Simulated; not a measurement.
## linear Ca chain under tension and compression

Wanted: energy, moment and open channels of the linear Ca chain from 12 % compression to 30 % stretch.

Main program and level: unnamed code; DFT PBE, plane waves, PAW; relaxation of a chain's period, in the first sound run; inputs show where later runs differ.

This is a report of a sequence of runs, with most program output left out.

## Step 1: The starting structure

The cell holds 1 atom: 1 Ca. Cell: a = 12.000 Å, b = 12.000 Å, c = 3.274 Å, α = 90.0°, β = 90.0°, γ = 90.0°. Vacuum lies along a and b. The structure's axis is c.

## Step 2: Relaxation of atoms and period

Band widths follow the bond lengths, so the chain is relaxed first. The atoms and the third cell vector are free; the box across stays fixed as vacuum. Moments are seeded so that a magnetic state can form if it lies lower. A Fermi-Dirac smearing is set since the result may be a metal. The pressure printed is a third of the stress's trace over the whole box, vacuum included; only the stress along the axis is relaxed.

The input, input.yaml:

```yaml
crystal:
  lattice:
    - [12.0, 0.0, 0.0]
    - [0.0, 12.0, 0.0]
    - [0.0, 0.0, 3.2736]
  atoms:
    - { symbol: Ca, position: [0.5, 0.5, 0.0], spin: 0.5 }
magnetization:
  spin_polarized: true
kpoints:
  mp_grid: { grid: [1, 1, 25] }
scf:
  occupations: { method: fermi_dirac, width: 0.05 }
hamiltonian:
  xc: pbe
relax:
  cell: { fix: [a, b, alpha, beta, gamma] }
  max_steps: 60
```

The run is started by

```
$ dft run input.yaml --threads 4 --pin off --max-ram 16384MiB --backend cpu --events-out ev --progress --plain --runs-dir out
```

Run time: 29 s. Hardware: 4 threads of Arm Neoverse V1, shared host; peak memory 0.7 GiB.

The steps of the relaxation:

| step | energy less that of the first step (eV) | largest force component (eV/Å) | pressure (GPa) | volume (Å³) |
| --- | --- | --- | --- | --- |
| 1 | 0.0000 | 0.0000 | 0.31 | 471.40 |
| 2 | -0.0666 | 0.0000 | 0.25 | 484.38 |
| 3 | -0.1567 | 0.0000 | 0.16 | 507.36 |
| 4 | -0.2139 | 0.0000 | 0.09 | 530.93 |
| 5 | -0.2390 | 0.0000 | 0.03 | 554.50 |
| 6 | -0.2423 | 0.0000 | 0.00 | 564.57 |
| 7 | -0.2426 | 0.0000 | 0.00 | 568.33 |
| 8* | -0.2453 | 0.0000 | 0.01 | 568.33 |

Relaxation steps marked * repeat the geometry before them on a plane-wave basis chosen anew for their cell, so energy and pressure can jump there.

| cell as run | before | after | change |
| --- | --- | --- | --- |
| c (Å) | 3.274 | 3.947 | +20.6 % |

The relaxed structure:

```xyz
1
Lattice="12.0000 0.0000 0.0000 0.0000 12.0000 0.0000 0.0000 0.0000 3.9467" Properties=species:S:1:pos:R:3
Ca    6.0000    6.0000    0.0000
```

This step gave:

* energy at zero smearing: -1815.2778 eV
* cell length along the wire: 3.947 Å

The cell's length comes to 3.947 Å with no moment. That is +21 % against the start, more than a small adjustment.

The cell grew by 20.6 % in its periodic edges.

## Step 3: At a set period, period over the relaxed period 0.88, k-mesh 1×1×24

This step: DFT PBE, plane waves, PAW; channels and complex bands of a perfect chain.

The period is set to 0.88 times the relaxed one: shorter bonds widen the bands.

The cell differs from the one that the last finished run ended in (c 3.947 → 3.473 Å).

input.yaml, the sections that differ from step 2:

```yaml
crystal:
  lattice:
    - [12.0, 0.0, 0.0]
    - [0.0, 12.0, 0.0]
    - [0.0, 0.0, 3.4731179416]
  atoms:
    - { symbol: Ca, position: [0.5, 0.5, 0.0], spin: 0.5 }
kpoints:
  mp_grid: { grid: [1, 1, 24] }
output:
  transmission:
    e_range: [-2, 2]
    de: 0.035
    kmesh: [1, 1]
    reduced_basis: true
    leads: [[0, 0]]
  stress: true
# magnetization, scf, hamiltonian: as in step 2
# relax: removed
```

The job ended after 2.2 min (4 threads; peak memory 1.1 GiB; 7.3 min of CPU time).

Numbers from this step:

| Quantity | Value |
| --- | --- |
| energy at zero smearing | -1815.1558 eV |
| total moment | 0.2995 μB |
| absolute moment | 0.3011 μB |
| channels at the energy nearest the Fermi level, spin up | 1 |
| channels at the energy nearest the Fermi level, spin down | 1 |
| conductance of the lead as this run defines it | 1.542 G₀ |
| band gap | 0 eV |

Table of open channels of the lead by energy, zero at the Fermi level:

| energy (eV) | spin up | spin down |
| --- | --- | --- |
| -2.00 | 1 | 1 |
| -1.90 | 1 | 1 |
| -1.79 | 1 | 1 |
| -1.69 | 1 | 1 |
| -1.58 | 1 | 1 |
| -1.48 | 1 | 1 |
| -1.37 | 1 | 1 |
| -1.23 | 1 | 1 |
| -1.12 | 1 | 1 |
| -1.02 | 1 | 1 |
| -0.92 | 1 | 1 |
| -0.81 | 1 | 1 |
| -0.70 | 1 | 1 |
| -0.60 | 1 | 1 |
| -0.49 | 1 | 1 |
| -0.39 | 1 | 1 |
| -0.28 | 1 | 1 |
| -0.18 | 1 | 1 |
| -0.07 | 1 | 1 |
| -0.01 | 1 | 1 |
| 0.07 | 3 | 1 |
| 0.17 | 5 | 1 |
| 0.28 | 1 | 3 |
| 0.38 | 2 | 6 |
| 0.48 | 1 | 2 |
| 0.59 | 1 | 2 |
| 0.69 | 2 | 1 |
| 0.80 | 4 | 4 |
| 0.91 | 4 | 4 |
| 1.01 | 4 | 4 |
| 1.11 | 4 | 4 |
| 1.22 | 2 | 4 |
| 1.36 | 2 | 2 |
| 1.47 | 2 | 2 |
| 1.57 | 0 | 0 |
| 1.68 | 0 | 0 |
| 1.78 | 0 | 0 |
| 1.89 | 1 | 0 |
| 1.99 | 1 | 1 |

Site moment by atom:

| atom | site moment (μB) |
| --- | --- |
| Ca1 | 0.150 |

At the computed energy nearest the Fermi level there are 1 spin-up and 1 spin-down channels, and the thermal average gives 1.54 G₀.

## Step 4: The chain at a fixed length, period over the relaxed period 0.92, k-mesh 1×1×23

The period is set to 0.92 times the relaxed one: shorter bonds widen the bands.

The cell differs from the one that the last finished run ended in (c 3.473 → 3.631 Å).

Changes to input.yaml since step 3:

```diff
@@ -4,3 +4,3 @@
     - [0.0, 12.0, 0.0]
-    - [0.0, 0.0, 3.4731179416]
+    - [0.0, 0.0, 3.6309869389]
   atoms:
@@ -10,3 +10,3 @@
 kpoints:
-  mp_grid: { grid: [1, 1, 24] }
+  mp_grid: { grid: [1, 1, 23] }
 scf:
```

It took 2.3 min on 4 threads; peak memory 1.1 GiB; 7.4 min of CPU time.

At the computed energy nearest the Fermi level there are 1 spin-up and 1 spin-down channels, and the thermal average gives 1.18 G₀.

For the conductance of the lead as this run defines it, step 3 gave 1.54 G₀; this run, with period over the relaxed period 0.92 and k-mesh 1×1×23, gives 1.18 G₀ (-24 %).

## Step 5: The chain at a fixed length, period over the relaxed period 0.96, k-mesh 1×1×22

The period is set to 0.96 times the relaxed one: shorter bonds widen the bands.

The cell differs from the one that the last finished run ended in (c 3.631 → 3.789 Å).

Changes to input.yaml since step 4:

```diff
@@ -4,3 +4,3 @@
     - [0.0, 12.0, 0.0]
-    - [0.0, 0.0, 3.6309869389]
+    - [0.0, 0.0, 3.7888559362]
   atoms:
@@ -10,3 +10,3 @@
 kpoints:
-  mp_grid: { grid: [1, 1, 23] }
+  mp_grid: { grid: [1, 1, 22] }
 scf:
```

Elapsed: 2.1 min, on 4 threads; peak memory 1.1 GiB.

At the computed energy nearest the Fermi level there are 1 spin-up and 1 spin-down channels, and the thermal average gives 1.02 G₀.

For the conductance of the lead as this run defines it, step 3 gave 1.54 G₀; this run, with period over the relaxed period 0.96 and k-mesh 1×1×22, gives 1.02 G₀ (-34 %).

## Step 6: At a set period, period over the relaxed period 1, k-mesh 1×1×21

The period is set to 1.0 times the relaxed one, as the point of reference.

Changes to input.yaml since step 5:

```diff
@@ -4,3 +4,3 @@
     - [0.0, 12.0, 0.0]
-    - [0.0, 0.0, 3.7888559362]
+    - [0.0, 0.0, 3.9467249336]
   atoms:
@@ -10,3 +10,3 @@
 kpoints:
-  mp_grid: { grid: [1, 1, 22] }
+  mp_grid: { grid: [1, 1, 21] }
 scf:
```

It took 5.4 min on 4 threads; peak memory 1.1 GiB.

The open channels of the lead by energy, zero at the Fermi level:

| energy (eV) | spin up | spin down |
| --- | --- | --- |
| -2.000 | 1 | 1 |
| -1.895 | 1 | 1 |
| -1.790 | 1 | 1 |
| -1.685 | 1 | 1 |
| -1.615 | 1 | 1 |
| -1.510 | 1 | 1 |
| -1.405 | 1 | 1 |
| -1.300 | 1 | 1 |
| -1.195 | 1 | 1 |
| -1.090 | 1 | 1 |
| -0.985 | 1 | 1 |
| -0.915 | 1 | 1 |
| -0.810 | 1 | 1 |
| -0.705 | 1 | 1 |
| -0.600 | 1 | 1 |
| -0.495 | 1 | 1 |
| -0.390 | 1 | 1 |
| -0.285 | 1 | 1 |
| -0.215 | 1 | 1 |
| -0.110 | 1 | 1 |
| -0.005 | 1 | 1 |
| 0.100 | 3 | 3 |
| 0.205 | 4 | 4 |
| 0.310 | 2 | 2 |
| 0.415 | 2 | 2 |
| 0.485 | 4 | 4 |
| 0.590 | 4 | 4 |
| 0.695 | 2 | 2 |
| 0.800 | 2 | 2 |
| 0.905 | 0 | 0 |
| 1.010 | 0 | 0 |
| 1.115 | 0 | 0 |
| 1.185 | 0 | 0 |
| 1.290 | 0 | 0 |
| 1.395 | 0 | 0 |
| 1.500 | 2 | 2 |
| 1.605 | 2 | 2 |
| 1.710 | 2 | 2 |
| 1.815 | 2 | 2 |
| 1.885 | 3 | 3 |

At the computed energy nearest the Fermi level there are 1 spin-up and 1 spin-down channels, and the thermal average gives 0.646 G₀.

For the conductance of the lead as this run defines it, step 3 gave 1.54 G₀; this run, with period over the relaxed period 1 and k-mesh 1×1×21, gives 0.646 G₀ (-58 %).

## Step 7: At a set period, period over the relaxed period 1.04, k-mesh 1×1×20

The period is set to 1.04 times the relaxed one: longer bonds narrow the bands.

The cell differs from the one that the last finished run ended in (c 3.947 → 4.105 Å).

Changes to input.yaml since step 6:

```diff
@@ -4,3 +4,3 @@
     - [0.0, 12.0, 0.0]
-    - [0.0, 0.0, 3.9467249336]
+    - [0.0, 0.0, 4.1045939309]
   atoms:
@@ -10,3 +10,3 @@
 kpoints:
-  mp_grid: { grid: [1, 1, 21] }
+  mp_grid: { grid: [1, 1, 20] }
 scf:
```

Elapsed: 6.7 min, on 4 threads; peak memory 1.1 GiB.

At the computed energy nearest the Fermi level there are 0 spin-up and 0 spin-down channels, and the thermal average gives 0.0733 G₀. The change of length costs 0.002 eV a cell and leaves no moment.

Between step 3 and this run (period over the relaxed period 1.04 and k-mesh 1×1×20) the value for the conductance of the lead as this run defines it moves from 1.54 G₀ to 0.0733 G₀ (-95 %).

## Step 8: At a set period, period over the relaxed period 1.08, k-mesh 1×1×19

The period is set to 1.08 times the relaxed one: longer bonds narrow the bands.

The cell differs from the one that the last finished run ended in (c 4.105 → 4.262 Å).

Changes to input.yaml since step 7:

```diff
@@ -4,3 +4,3 @@
     - [0.0, 12.0, 0.0]
-    - [0.0, 0.0, 4.1045939309]
+    - [0.0, 0.0, 4.2624629283]
   atoms:
@@ -10,3 +10,3 @@
 kpoints:
-  mp_grid: { grid: [1, 1, 20] }
+  mp_grid: { grid: [1, 1, 19] }
 scf:
```

Run time: 6.4 min. Hardware: 4 threads; peak memory 1.1 GiB.

At the computed energy nearest the Fermi level there are 0 spin-up and 0 spin-down channels, and the thermal average gives 0.0109 G₀. The change of length costs 0.014 eV a cell and leaves no moment.

For the conductance of the lead as this run defines it, step 3 gave 1.54 G₀; this run, with period over the relaxed period 1.08 and k-mesh 1×1×19, gives 0.0109 G₀ (-99 %).

## Step 9: At a set period, period over the relaxed period 1.13, k-mesh 1×1×18

The period is set to 1.13 times the relaxed one: longer bonds narrow the bands.

The cell differs from the one that the last finished run ended in (c 4.262 → 4.460 Å).

Changes to input.yaml since step 8:

```diff
@@ -4,3 +4,3 @@
     - [0.0, 12.0, 0.0]
-    - [0.0, 0.0, 4.2624629283]
+    - [0.0, 0.0, 4.459799175]
   atoms:
@@ -10,3 +10,3 @@
 kpoints:
-  mp_grid: { grid: [1, 1, 19] }
+  mp_grid: { grid: [1, 1, 18] }
 scf:
```

Elapsed: 5.8 min, on 4 threads; peak memory 1.1 GiB; 20 min of CPU time.

Open channels of the lead against energy, zero at the Fermi level:

| energy (eV) | spin up | spin down |
| --- | --- | --- |
| -2.00 | 0 | 0 |
| -1.90 | 1 | 1 |
| -1.79 | 1 | 1 |
| -1.69 | 1 | 1 |
| -1.58 | 1 | 1 |
| -1.48 | 1 | 1 |
| -1.37 | 1 | 1 |
| -1.23 | 1 | 1 |
| -1.12 | 1 | 1 |
| -1.02 | 1 | 1 |
| -0.92 | 1 | 1 |
| -0.81 | 1 | 1 |
| -0.70 | 1 | 1 |
| -0.60 | 1 | 1 |
| -0.49 | 1 | 1 |
| -0.39 | 1 | 1 |
| -0.28 | 1 | 1 |
| -0.18 | 0 | 0 |
| -0.07 | 0 | 0 |
| -0.01 | 0 | 0 |
| 0.07 | 0 | 0 |
| 0.17 | 0 | 0 |
| 0.28 | 1 | 1 |
| 0.38 | 1 | 1 |
| 0.48 | 4 | 4 |
| 0.59 | 4 | 4 |
| 0.69 | 2 | 2 |
| 0.80 | 2 | 2 |
| 0.91 | 0 | 0 |
| 1.01 | 0 | 0 |
| 1.11 | 0 | 0 |
| 1.22 | 2 | 2 |
| 1.36 | 2 | 2 |
| 1.47 | 2 | 2 |
| 1.57 | 2 | 2 |
| 1.68 | 2 | 2 |
| 1.78 | 2 | 2 |
| 1.89 | 3 | 3 |
| 1.99 | 3 | 3 |

At the computed energy nearest the Fermi level there are 0 spin-up and 0 spin-down channels, and the thermal average gives 8.7e-4 G₀. The change of length costs 0.047 eV a cell and leaves no moment.

## Step 10: The chain at a fixed length, period over the relaxed period 1.2, k-mesh 1×1×17

The period is set to 1.2 times the relaxed one: longer bonds narrow the bands.

The cell differs from the one that the last finished run ended in (c 4.460 → 4.736 Å).

Changes to input.yaml since step 9:

```diff
@@ -4,3 +4,3 @@
     - [0.0, 12.0, 0.0]
-    - [0.0, 0.0, 4.459799175]
+    - [0.0, 0.0, 4.7360699203]
   atoms:
@@ -10,3 +10,3 @@
 kpoints:
-  mp_grid: { grid: [1, 1, 18] }
+  mp_grid: { grid: [1, 1, 17] }
 scf:
```

Run time: 5.7 min. Hardware: 4 threads; peak memory 1.1 GiB; 20 min of CPU time.

At the computed energy nearest the Fermi level there are 0 spin-up and 0 spin-down channels, and the thermal average gives 2.2e-5 G₀. The change of length costs 0.100 eV a cell and leaves no moment.

Between step 3 and this run (period over the relaxed period 1.2 and k-mesh 1×1×17) the value for the conductance of the lead as this run defines it moves from 1.54 G₀ to 2.2e-5 G₀ (-100 %).

## Step 11: The chain at a fixed length, period over the relaxed period 1.3, k-mesh 1×1×16

The period is set to 1.3 times the relaxed one: longer bonds narrow the bands.

The cell differs from the one that the last finished run ended in (c 4.736 → 5.131 Å).

Changes to input.yaml since step 10:

```diff
@@ -4,3 +4,3 @@
     - [0.0, 12.0, 0.0]
-    - [0.0, 0.0, 4.7360699203]
+    - [0.0, 0.0, 5.1307424137]
   atoms:
@@ -10,3 +10,3 @@
 kpoints:
-  mp_grid: { grid: [1, 1, 17] }
+  mp_grid: { grid: [1, 1, 16] }
 scf:
```

Elapsed: 6.7 min, on 4 threads; peak memory 1.1 GiB.

The open channels of the lead by energy, zero at the Fermi level:

| energy (eV) | spin up | spin down |
| --- | --- | --- |
| -1.615 | 0 | 0 |
| -1.510 | 1 | 1 |
| -1.405 | 1 | 1 |
| -1.300 | 1 | 1 |
| -1.195 | 1 | 1 |
| -1.090 | 1 | 1 |
| -0.985 | 1 | 1 |
| -0.915 | 1 | 1 |
| -0.810 | 1 | 1 |
| -0.705 | 1 | 1 |
| -0.600 | 1 | 1 |
| -0.495 | 1 | 1 |
| -0.390 | 0 | 0 |
| -0.285 | 0 | 0 |
| -0.215 | 0 | 0 |
| -0.110 | 0 | 0 |
| -0.005 | 0 | 0 |
| 0.100 | 0 | 0 |
| 0.205 | 0 | 0 |
| 0.310 | 0 | 0 |
| 0.415 | 0 | 0 |
| 0.485 | 1 | 1 |
| 0.590 | 1 | 1 |
| 0.695 | 2 | 2 |
| 0.800 | 4 | 4 |
| 0.905 | 2 | 2 |
| 1.010 | 0 | 0 |
| 1.115 | 2 | 2 |
| 1.185 | 2 | 2 |
| 1.290 | 2 | 2 |
| 1.395 | 3 | 3 |
| 1.500 | 3 | 3 |
| 1.605 | 3 | 3 |
| 1.710 | 3 | 3 |
| 1.815 | 3 | 3 |
| 1.885 | 3 | 3 |

At the computed energy nearest the Fermi level there are 0 spin-up and 0 spin-down channels, and the thermal average gives 1.1e-7 G₀. The change of length costs 0.172 eV a cell and leaves no moment.

Between step 3 and this run (period over the relaxed period 1.3 and k-mesh 1×1×16) the value for the conductance of the lead as this run defines it moves from 1.54 G₀ to 1.1e-7 G₀ (-100 %).

## Step 12: Side by side

Times are for 4 threads of Arm Neoverse V1, shared host. The runs compared:

| no. | period over the relaxed period | conductance of the lead as this run defines it (G₀) | absolute moment (μB) | energy at zero smearing less the lowest (eV) | time | memory (GiB) |
| --- | --- | --- | --- | --- | --- | --- |
| 1 | 0.88 | 1.542 | 0.3011 | 0.1225 | 2.2 min | 1.1 |
| 2 | 0.92 | 1.178 | 0.1575 | 0.05399 | 2.3 min | 1.1 |
| 3 | 0.96 | 1.025 | 0 | 0.01461 | 2.1 min | 1.1 |
| 4 | 1 | 0.6465 | 0 | 0 | 5.4 min | 1.1 |
| 5 | 1.04 | 0.07326 | 0 | 0.001547 | 6.7 min | 1.1 |
| 6 | 1.08 | 0.01088 | 0 | 0.01425 | 6.4 min | 1.1 |
| 7 | 1.13 | 8.69e-4 | 0 | 0.04666 | 5.8 min | 1.1 |
| 8 | 1.2 | 2.17e-5 | 0 | 0.09969 | 5.7 min | 1.1 |
| 9 | 1.3 | 1.11e-7 | 0 | 0.1719 | 6.7 min | 1.1 |

## Step 13: A varied input

This step: DFT PBE, plane waves, PAW; channels and complex bands of a perfect chain; changed: output.transmission.temperature = 0.5, scf.max_iter = 75.

The input of the run at the relaxed period is made doubtful on purpose.

Changes to input.yaml since step 11:

```diff
@@ -4,3 +4,3 @@
     - [0.0, 12.0, 0.0]
-    - [0.0, 0.0, 5.1307424137]
+    - [0.0, 0.0, 3.9467249336]
   atoms:
@@ -10,5 +10,6 @@
 kpoints:
-  mp_grid: { grid: [1, 1, 16] }
+  mp_grid: { grid: [1, 1, 21] }
 scf:
   occupations: { method: fermi_dirac, width: 0.05 }
+  max_iter: 75
 hamiltonian:
@@ -22,2 +23,3 @@
     leads: [[0, 0]]
+    temperature: 0.5
   stress: true
```

Wall time 0.05 s (4 threads); peak memory 0.065 GiB.

The input was rejected at the start.

The program's message: “Error: invalid value for `output.transmission.temperature`: must be finite and ≥ 1.2; got 0.5 K”

The change that led to it: output.transmission.temperature = 0.5.

## Step 14: Results

* relaxed cell length: 3.947 Å
* conductance at period × 0.88: 1.54 G₀
* conductance at period × 1.0: 0.646 G₀
* conductance at period × 1.13: 8.7e-4 G₀
* conductance at period × 1.3: 1.1e-7 G₀
* absolute moment at period × 0.88: 0.301 μB
* absolute moment at period × 1.0: 0 μB
* absolute moment at period × 1.3: 0 μB

The conductance goes from 1.54 G₀ at the shortest period to 1.1e-7 G₀ at the longest, while the magnetic state changes too. Transport is coherent and elastic here: the atoms are frozen, so scattering by vibrations plays no part. No search over magnetic orders was made; another may lie lower. One term of the program's error estimate for a conductance, of a junction or of the perfect wire, reaches 26 % in this session. For the perfect chain only parallel moments were started; its antiparallel and spiral orders were not tested. Conductances of a perfect chain off the multiples of half a G0 come from band edges within the thermal window; the square box also splits pairs of bands that an isolated chain keeps degenerate, which moves such edges. The lead's cell of one atom keeps the chain straight and evenly spaced; a zigzag or dimerised form may lie lower.

[Logs are printed without paths, hosts, clocks, repeated set-up lines and the standing remarks that a program may print on its own settings, such as how far it seeks lower states.]

[Hosts, paths, dates, database ids (printed as entryN), source tags and the programs' standing remarks are cut or masked in the printed files.]
